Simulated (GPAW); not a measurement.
# 2H-VOS monolayer: dipole along the normal against field, fitted and tested on a withheld row

System: 2H-VOS monolayer, 1 S, 1 V and 1 O in the cell. Cell as run: a = 2.942, b = 2.942, c = 16.619 Å, angles 90.0, 90.0, 120.0°, 3 atoms. From the study “Screening of a field by 2H-VOS monolayer”.

Method: GPAW, PAW setups; layer in a repeated cell with vacuum, relaxation of atoms and in-plane cell; induced dipole against applied field (GPAW 26.7.0). Settings shared by all rows: cutoff 500 eV. The relaxation of atoms and cell ran in a fully periodic cell without the dipole layer, so the atoms of this polar layer felt a small spurious field. One magnetic start was tried; another order may lie lower. The layer's cell and atoms come from the relaxation; spin-orbit coupling and temperature are left out.

The table, with one value held back:

```tsv
field (V/Å)	dipole along the normal (e·Å)
-0.2	?
-0.1	-0.05678
-0.05	-0.04806
0	-0.03887
0.05	-0.03060
0.1	-0.02187
0.2	-0.00438
0.3	0.01313
```

Choose a law, fit it, and give the withheld dipole along the normal (field = -0.2 V/Å).

**Law.** In a weak field the induced dipole is proportional to the field, so the points should lie on a straight line whose intercept is the permanent dipole. In symbols, p = c0 + c1 F, with dipole along the normal in e·Å.

**Fit.** Least squares on 7 rows: the means are 0.0714286 for F and -0.0267757 for the value; the sums about the means are Sxx = 0.119286 and Sxy = 0.0208149. So c1 = Sxy/Sxx = 0.174496 and c0 = -0.0267757 − c1 × 0.0714286 = -0.0392397.

```tsv
field (V/Å)	computed	fit	computed − fit
-0.1	-0.05678	-0.056689	-0.000091
-0.05	-0.04806	-0.047965	-0.000095
0	-0.03887	-0.039240	0.000370
0.05	-0.03060	-0.030515	-0.000085
0.1	-0.02187	-0.021790	-0.000080
0.2	-0.00438	-0.004340	-0.000040
0.3	0.01313	0.013109	0.000021
```

The slope, 0.174 e Å²/V, is the response of the cell; times 14.40 eV Å it is a polarisability volume α of 2.51 Å³. Over the cell's area of 7.498 Å², 4πα/A = 4.21 Å, which in a slab model is d (1 − 1/ε).

**Prediction.** At field = -0.2 V/Å the law predicts -0.074139 e·Å. The computed value is -0.07421 e·Å, 0.000071 below the prediction (0.1 % of it). The row lies beyond the fitted rows, so this is an extrapolation. The miss is smaller than the rms residual of the fit, 0.000156.

Wall times in the study that this comes from, which may hold more runs than are used here (GPAW, whole script, PBE, spin-polarised, VSO, 3 atoms, k-mesh 12×12, cutoff 500 eV): 8 runs, 20 to 68 s each, on 1 thread of AMD EPYC 9B45 (Zen 5), shared host.

[Logs are printed without paths, hosts, clocks, repeated set-up lines and the standing remarks that a program may print on its own settings, such as how far it seeks lower states.]

[Hosts, paths, dates, database ids (printed as entryN), source tags and the programs' standing remarks are cut or masked in the printed files.]
